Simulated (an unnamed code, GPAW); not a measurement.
# Ballistic transport through a Ag chain with two Mg atoms in line, from relaxation to T(E), part 2 of 4

Wanted: T(E) of a Ag chain with two Mg atoms in line at a relaxed geometry in two programs, beside the unrelaxed structure.

GPAW 26.7.0 and the unnamed code; unnamed-code plane waves; relaxation of the junction with the lead ends held (the session's first sound run).

So far. Step 2 (Relaxing the atoms): The relaxation lowered the energy of the cell by 0.107 eV.

### 3. Plane waves, PBE

Plane waves give the reference curve, free of the bias of atom-centred orbitals.

This step: unnamed-code plane waves; Landauer transmission by layers, zero bias (unnamed code).

Contents of input.yaml:

```yaml
crystal:
  lattice:
    - [9.0, 0.0, 0.0]
    - [0.0, 9.0, 0.0]
    - [0.0, 0.0, 43.1284]
  atoms:
    - { symbol: Ag, position: [0.5, 0.5, 0.0308381484] }
    - { symbol: Ag, position: [0.5, 0.5, 0.0925144452] }
    - { symbol: Ag, position: [0.5, 0.5, 0.1541907421] }
    - { symbol: Ag, position: [0.5, 0.5, 0.2158670389] }
    - { symbol: Ag, position: [0.5, 0.5, 0.2775433357] }
    - { symbol: Ag, position: [0.4561479064, 0.4858017431, 0.3393377602] }
    - { symbol: Ag, position: [0.5091843687, 0.5016755, 0.4015618702] }
    - { symbol: Mg, position: [0.5004976051, 0.4987895114, 0.4627303398] }
    - { symbol: Mg, position: [0.498438492, 0.4992019838, 0.5359961082] }
    - { symbol: Ag, position: [0.4936758308, 0.5019942555, 0.5971590914] }
    - { symbol: Ag, position: [0.5251266986, 0.4869220304, 0.6601046983] }
    - { symbol: Ag, position: [0.5, 0.5, 0.7224566643] }
    - { symbol: Ag, position: [0.5, 0.5, 0.7841329611] }
    - { symbol: Ag, position: [0.5, 0.5, 0.8458092579] }
    - { symbol: Ag, position: [0.5, 0.5, 0.9074855548] }
    - { symbol: Ag, position: [0.5, 0.5, 0.9691618516] }
kpoints:
  mp_grid: { grid: [1, 1, 2] }
hamiltonian:
  xc: pbe
scf:
  occupations: { method: fermi_dirac, width: 0.1 }
output:
  transmission:
    leads: [[0, 1]]
    e_range: [-2, 2]
    de: 0.025
    kmesh: [1, 1]
    reduced_basis: true
  write_potential: true
  write_density: true
  volumetric_format: npy
  elf: true
```

Run with:

```sh
> dft run input.yaml --threads 4 --pin off --max-ram 8192MiB --backend cpu --events-out ev --progress --plain --runs-dir out
```

Numbers of over 12 decimals in the logs are rounded to 6 here.

The log of the run:

```text
[...]
Crystal: 16 atoms, lattice volume = 3493.400 Å³
Basis set: ecut = 420 eV, 68157 PW (Γ)
Bands: 172, of which v1, the nominal top of the filled ones, is band 143 counted from 1 (142 counted from 0)
Symmetry: 1 space group operations
[...]
k-points: 2
[...]
SCF iter   1: F=—  HF=-110095.013250 eV  |F-HF|=—  |Δ(HF+E_count)|=         —  Δρ=1.31e-3  dr2=1.50e0  ethr=1.77e-3  ⟨swp⟩=11.5  Hψ=1693  notcnv=0  defer=10
[...]
SCF iter   9: F=-110094.950262 eV  HF=-110094.950262 eV  |F-HF|=3.59e-9  |Δ(HF+E_count)|=   6.32e-8  Δρ=5.19e-7  dr2=9.05e-9  ethr=3.50e-11  ⟨swp⟩=4.0  Hψ=896  notcnv=0
SCF 1 converged in 9 iterations: F = -110094.950262 eV  dr2 = 9.05e-9
[...]
transmission: 54 of 324 steps passed
transmission: 108 of 324 steps passed
[...]
transmission: 324 of 324 steps passed
WARN: The output density's exchange-correlation potential varies sharply where the density is thin. Do not read a vacuum level from v_tot or v_xc, or from such a field of the output density. On a cell that repeats whose density bears no net charge and no dipole along the vacuum's axis use v_es (v_loc + v_h of the components); under efield.dipole_correction with no amplitude use v_es + v_field, which holds any externa [...]
SCF converged after 9 iterations
Free energy (F): -110094.950262 eV
[...]
Internal energy: -110094.747979 eV  (E = F + TS)
E sigma→0 (E₀):  -110094.849121 eV
Entropy (-TS):   -0.202283 eV (-12.643 meV/atom)
Fermi energy:    -3.069085 eV
[...]
--- Band table (eV) ---
  k-point 0: bands = [... 139 lower, -3.8429, -3.8390, -3.3971, -3.3743, -2.7454, -2.6621, -1.8429, -1.6775, ... 25 higher]
  k-point 1: bands = [... 139 lower, -3.9939, -3.6442, -3.6337, -3.0969, -3.0550, -2.3303, -2.1987, -1.5497, ... 25 higher]
--- Transmission ---
  basis      : 717 plane waves across, 54 finite elements along
  points     : 1, standing for a mesh of 1 x 1
  filling    : by the input's occupations and mesh, since the crystals that have channels conduct as metals do. If one of these is a semiconductor, that mesh has misplaced its level
  energies   : 161 from -2.000000 to 2.000000 eV about the Fermi level, 0.025000 eV apart; the leads are filled to 0.000000 eV, and channels, transmission and decay are at 0.000000 eV
  crystal 0  : Ag1, at the sites [0, 1], period 2.6600 Å, over 26.60 Å; its Hamiltonian steps by up to 4.0 meV
    offset         : up to 0.0000 Å between an atom of the period and one for which it stands
    filled         : 11.2 meV over the level at which it is neutral
    channels       : 1.000000e0 a spin
    conductance    : 9.5655e13 S/m² at 300 K; may be off by some 0.0 % by where its bands' edges are placed, 0.0 % from the distance to neutral
  junction   : crystal 0 to crystal 0, 0.70 to 41.17 Å
    transmission   : 9.621340e-1 a spin
    error estimate : 4.818226e-5 a spin from the reduction of the transverse basis, at the most 1.251804e-3 at 1.525000 eV
    conductance    : 9.1994e13 S/m² at 300 K (9.1994e13 on every other energy)
    error estimate : 0.0 % from the energy spacing and 0.0 % from band edges of the leads and from resonances (wavevectors taken as independent; lower de), 0.0 % from the reduction of the transverse basis, 0.1 % from the steps of its leads' Hamiltonians or their offsets (lay more layers), 0.1 % from the distance to neutral
    resistance     : 4.1612e-4 Ω µm² beyond half of each lead's own
```

Elapsed: 2.1 min, on 4 threads of Arm Neoverse V1, shared host; peak memory 5.1 GiB; 6.1 min of CPU time.

In the SCF lines HF is the Harris–Foulkes energy and dr2 the Hartree energy of the density residual, in eV; the loop may stop once dr2 is under the threshold and the program's other checks hold. Hψ counts applications of the Hamiltonian.

Numbers from this step:

| Property | Result |
| --- | --- |
| free energy | -110094.9503 eV |
| lead level | 0 eV from the Fermi level |
| transmission at the Fermi level (one spin) | 0.9621 |
| open channels of the lead at the Fermi level (one spin) | 1 |
| step of the potential along the lead | 4 meV |
| offset of the lead | 0 Å |
| filling of the lead less its bulk value, in size | 11.2 meV |
| conductance | 0.9617 G₀ |

One spin. The transmission, zone mean by energy, zero at the Fermi level:

```
energy (eV)  transmission, zone mean
     -2.000                   5.4e-5
     -1.900                  4.9e-10
     -1.800                   1.6e-8
     -1.700                        0
     -1.600                        0
     -1.500                        0
     -1.400                        0
     -1.300                        0
     -1.200                        0
     -1.100                    0.353
     -1.000                    0.996
     -0.900                    0.998
     -0.825                    0.999
     -0.800                    0.999
     -0.700                    0.998
     -0.600                    0.996
     -0.500                    0.992
     -0.400                    0.987
     -0.300                    0.983
     -0.200                    0.978
     -0.100                    0.972
      0.000                    0.962
      0.100                    0.949
      0.200                    0.932
      0.300                    0.912
      0.400                    0.892
      0.500                    0.871
      0.600                    0.853
      0.700                    0.836
      0.800                    0.822
      0.900                    0.810
      1.000                    0.800
      1.100                    0.792
      1.200                    0.786
      1.300                    0.781
      1.400                    0.776
      1.500                    0.735
      1.525                    0.997
      1.600                    0.797
      1.700                    0.791
      1.800                    0.791
      1.900                    0.792
      2.000                    0.792
```

One spin. The open channels, zone mean by energy, zero at the Fermi level:

```
energy (eV)  open channels, zone mean
     -2.000                         3
     -1.900                         1
     -1.800                         1
     -1.700                         0
     -1.600                         0
     -1.500                         0
     -1.400                         0
     -1.300                         0
     -1.200                         0
     -1.100                         1
     -1.000                         1
     -0.900                         1
     -0.800                         1
     -0.700                         1
     -0.600                         1
     -0.500                         1
     -0.400                         1
     -0.300                         1
     -0.200                         1
     -0.100                         1
      0.000                         1
      0.100                         1
      0.200                         1
      0.300                         1
      0.400                         1
      0.500                         1
      0.600                         1
      0.700                         1
      0.800                         1
      0.900                         1
      1.000                         1
      1.100                         1
      1.200                         1
      1.300                         1
      1.400                         1
      1.500                         1
      1.600                         1
      1.700                         1
      1.800                         1
      1.900                         1
      2.000                         1
```

Crystal 0, spin -, k parallel (0, 0); distinct values, listed up to 1.5 1/Å. Table of Im kz of the slowest decaying states by energy, zero at the Fermi level:

```
energy (eV)  decay 1 (Å⁻¹)  decay 2 (Å⁻¹)  decay 3 (Å⁻¹)  decay 4 (Å⁻¹)
     -2.000          0.585          0.773           1.34           1.35
     -1.800          0.192          0.192          0.513          0.869
     -1.600          0.195          0.281          0.281          0.431
     -1.400          0.295          0.331          0.339           1.00
     -1.200          0.186          0.368          0.383           1.05
     -1.000          0.416          0.430           1.09           1.09
     -0.800          0.442          0.442          0.483           1.13
     -0.600          0.463          0.531           1.16           1.16
     -0.400          0.479          0.573           1.16           1.19
     -0.200          0.491          0.611           1.14           1.19
      0.000          0.500          0.646           1.12           1.17
      0.200          0.505          0.677           1.09           1.15
      0.400          0.507          0.705           1.07           1.13
      0.600          0.506          0.731           1.04           1.11
      0.800          0.502          0.754           1.01           1.10
      1.000          0.494          0.494          0.775          0.986
      1.200          0.484          0.795          0.958           1.06
      1.400          0.471          0.813          0.929           1.04
      1.600          0.454          0.829          0.899           1.02
      1.800          0.433          0.433          0.844          0.868
      2.000          0.407          0.837          0.858          0.978
```

Crystal 0, spin -, k parallel (0, 0). Re kz of states that move upwards against energy, zero at the Fermi level:

```
energy (eV)  channel 1 (Å⁻¹)  channel 2 (Å⁻¹)  channel 3 (Å⁻¹)
     -2.000           -0.107           -0.107            0.939
     -1.900            0.995                -                -
     -1.800             1.08                -                -
     -1.700                -                -                -
     -1.600                -                -                -
     -1.500                -                -                -
     -1.400                -                -                -
     -1.300                -                -                -
     -1.200                -                -                -
     -1.100           0.0405                -                -
     -1.000            0.193                -                -
     -0.900            0.269                -                -
     -0.800            0.326                -                -
     -0.700            0.374                -                -
     -0.600            0.415                -                -
     -0.500            0.452                -                -
     -0.400            0.485                -                -
     -0.300            0.515                -                -
     -0.200            0.543                -                -
     -0.100            0.569                -                -
      0.000            0.593                -                -
      0.100            0.616                -                -
      0.200            0.638                -                -
      0.300            0.658                -                -
      0.400            0.678                -                -
      0.500            0.696                -                -
      0.600            0.714                -                -
      0.700            0.731                -                -
      0.800            0.748                -                -
      0.900            0.764                -                -
      1.000            0.780                -                -
      1.100            0.795                -                -
      1.200            0.809                -                -
      1.300            0.824                -                -
      1.400            0.838                -                -
      1.500            0.851                -                -
      1.600            0.865                -                -
      1.700            0.878                -                -
      1.800            0.891                -                -
      1.900            0.903                -                -
      2.000            0.916                -                -
```

The electrostatic potential energy of an electron (with the applied field's), less the Fermi level, planar mean oscillates, so the rows of the table below give means over windows of 2.73 Å about each position, cut where the curve ends. Its first 14 maxima inside the range that stand out by 2 % of the span (Å: eV): 2.6: 4.82, 5.3: 4.82, 7.9: 4.80, 10.6: 4.75, 13.2: 4.63, 16.0: 4.34, 18.4: 3.74, 21.6: 3.29, 24.6: 3.74, 27.2: 4.37, 29.9: 4.65, 32.5: 4.75, 35.2: 4.80, 37.8: 4.82. Its first 14 minima: 1.3: 3.55, 4.0: 3.54, 6.6: 3.53, 9.3: 3.50, 11.9: 3.42, 14.7: 3.23, 17.4: 2.82, 20.0: 1.68, 23.1: 1.70, 25.7: 2.83, 28.5: 3.25, 31.2: 3.43, 33.8: 3.50, 36.5: 3.53.

Table of electrostatic potential energy of an electron (with the applied field's), less the Fermi level, planar mean by z; means over each step:

```
z (Å)  electrostatic potential energy of an electron (with the applied field's), less the Fermi level, planar mean (eV)
 1.36                                                                                                              4.23
 4.09                                                                                                              4.23
 6.82                                                                                                              4.21
 9.55                                                                                                              4.17
12.28                                                                                                              4.08
15.01                                                                                                              3.86
17.74                                                                                                              3.35
20.47                                                                                                              2.66
23.20                                                                                                              2.72
25.93                                                                                                              3.53
28.66                                                                                                              3.94
31.39                                                                                                              4.12
34.12                                                                                                              4.19
36.85                                                                                                              4.21
39.58                                                                                                              4.22
42.31                                                                                                              4.05
```

The valence density, planar mean oscillates, so the rows of the table below give means over windows of 2.73 Å about each position, cut where the curve ends. Its first 14 maxima inside the range that stand out by 2 % of the span (Å: e/Å³): 1.3: 0.234, 4.0: 0.234, 6.6: 0.234, 9.3: 0.234, 11.9: 0.234, 14.7: 0.235, 17.3: 0.232, 20.0: 0.163, 23.1: 0.162, 25.7: 0.235, 28.5: 0.235, 31.2: 0.234, 33.8: 0.234, 36.5: 0.234. Its first 14 minima: 2.7: 0.0114, 5.3: 0.0112, 8.1: 0.0114, 10.6: 0.0112, 13.4: 0.0114, 16.0: 0.0110, 19.0: 0.00984, 21.6: 0.00759, 24.0: 0.00977, 27.2: 0.0107, 29.8: 0.0111, 32.5: 0.0112, 35.1: 0.0114, 37.8: 0.0112.

Table of valence density, planar mean by z; means over each step:

z (Å), valence density, planar mean (e/Å³) and a bar from the least value:
```
     1.36      0.086 ###################
     4.09      0.086 ###################
     6.82      0.086 ###################
     9.55      0.086 ###################
    12.28      0.086 ###################
    15.01      0.086 ###################
    17.74      0.086 ###################
    20.47      0.043 
    23.20      0.044 
    25.93      0.087 ###################
    28.66      0.086 ###################
    31.39      0.086 ###################
    34.12      0.086 ###################
    36.85      0.086 ###################
    39.58      0.087 ###################
    42.31      0.111 ##############################
```

Valence density in the ca plane at fractional y = 0.486, with atoms of Ag and Mg within 0.2 Å of it. It is the smooth field of the valence electrons, not physical close to the nuclei.

Ten steps, logarithmic in the rise over the least value, from '0' (0 e/Å³) to '9' (20 e/Å³), each cell a mean:
```
00000000000000000000000000000000000000000000
00000000000000000000000000000000000000000000
00000000000000000000000000000000000000000000
00000000000000000000000000000000000000000000
00000000000000000000000000000000000000000000
00000000000000000000000000000000000000000000
00000000000000000000000000000000000000000000
00000000000000000000000000000000000000000000
00111100000000000122100000000000000000001111
11344310011111012455311011110000011100112443
13678631124442113788631136741000147621125776
23799742247874224899731159961111179951137997
13689742268985213788631148851111169841137997
12466521258985212455311113410000124311125675
01122211136763101122110000000000000000012332
00000000012321000000000000000000000000000110
00000000000000000000000000000000000000000000
00000000000000000000000000000000000000000000
00000000000000000000000000000000000000000000
00000000000000000000000000000000000000000000
00000000000000000000000000000000000000000000
00000000000000000000000000000000000000000000
00000000000000000000000000000000000000000000
00000000000000000000000000000000000000000000
```
Columns run along c (16.0 Å, from fractional 0.25 to 0.62 of the cell), rows up along a (9.0 Å). Atoms in or near the plane, at fractional coordinates: Ag at (0.28, 0.50), Ag at (0.34, 0.46), Ag at (0.40, 0.51), Mg at (0.46, 0.50), Mg at (0.54, 0.50), Ag at (0.60, 0.49).

ELF in the ca plane at fractional y = 0.486, with atoms of Ag and Mg within 0.2 Å of it. It is the smooth field of the valence electrons, not physical close to the nuclei.

Values, 13 rows by 16 columns, each cell a mean:
```
0.00 0.00 0.00 0.00 0.00 0.00 0.00 0.00 0.00 0.00 0.00 0.00 0.00 0.00 0.00 0.00
0.01 0.02 0.01 0.01 0.01 0.01 0.02 0.03 0.02 0.01 0.01 0.01 0.01 0.01 0.02 0.02
0.04 0.06 0.05 0.03 0.03 0.03 0.08 0.10 0.12 0.11 0.11 0.11 0.10 0.09 0.09 0.07
0.10 0.13 0.11 0.10 0.11 0.09 0.15 0.21 0.38 0.44 0.49 0.49 0.42 0.36 0.23 0.16
0.16 0.22 0.16 0.17 0.18 0.15 0.23 0.25 0.53 0.36 0.76 0.82 0.38 0.53 0.29 0.22
0.23 0.51 0.24 0.24 0.29 0.18 0.50 0.39 0.30 0.26 0.52 0.65 0.24 0.29 0.34 0.46
0.29 0.70 0.29 0.44 0.60 0.20 0.61 0.47 0.27 0.36 0.47 0.56 0.35 0.28 0.42 0.68
0.22 0.40 0.21 0.41 0.56 0.19 0.33 0.31 0.38 0.17 0.60 0.71 0.18 0.33 0.32 0.42
0.16 0.19 0.16 0.21 0.26 0.15 0.19 0.27 0.53 0.48 0.76 0.78 0.50 0.55 0.27 0.20
0.09 0.13 0.11 0.14 0.15 0.10 0.12 0.18 0.25 0.31 0.36 0.37 0.34 0.30 0.20 0.14
0.03 0.05 0.05 0.08 0.08 0.05 0.04 0.05 0.05 0.06 0.06 0.07 0.06 0.07 0.07 0.06
0.01 0.01 0.01 0.03 0.03 0.01 0.01 0.01 0.01 0.01 0.01 0.01 0.01 0.01 0.01 0.01
0.00 0.00 0.00 0.01 0.01 0.00 0.00 0.00 0.00 0.00 0.00 0.00 0.00 0.00 0.00 0.00
```
Columns run along c (16.0 Å, from fractional 0.25 to 0.62 of the cell), rows up along a (9.0 Å). Atoms in or near the plane, at fractional coordinates: Ag at (0.28, 0.50), Ag at (0.34, 0.46), Ag at (0.40, 0.51), Mg at (0.46, 0.50), Mg at (0.54, 0.50), Ag at (0.60, 0.49).

[end of part 2 of 4]

[Logs are printed without paths, hosts, clocks, repeated set-up lines and the standing remarks that a program may print on its own settings, such as how far it seeks lower states.]

[Hosts, paths, dates, database ids (printed as entryN), source tags and the programs' standing remarks are cut or masked in the printed files.]
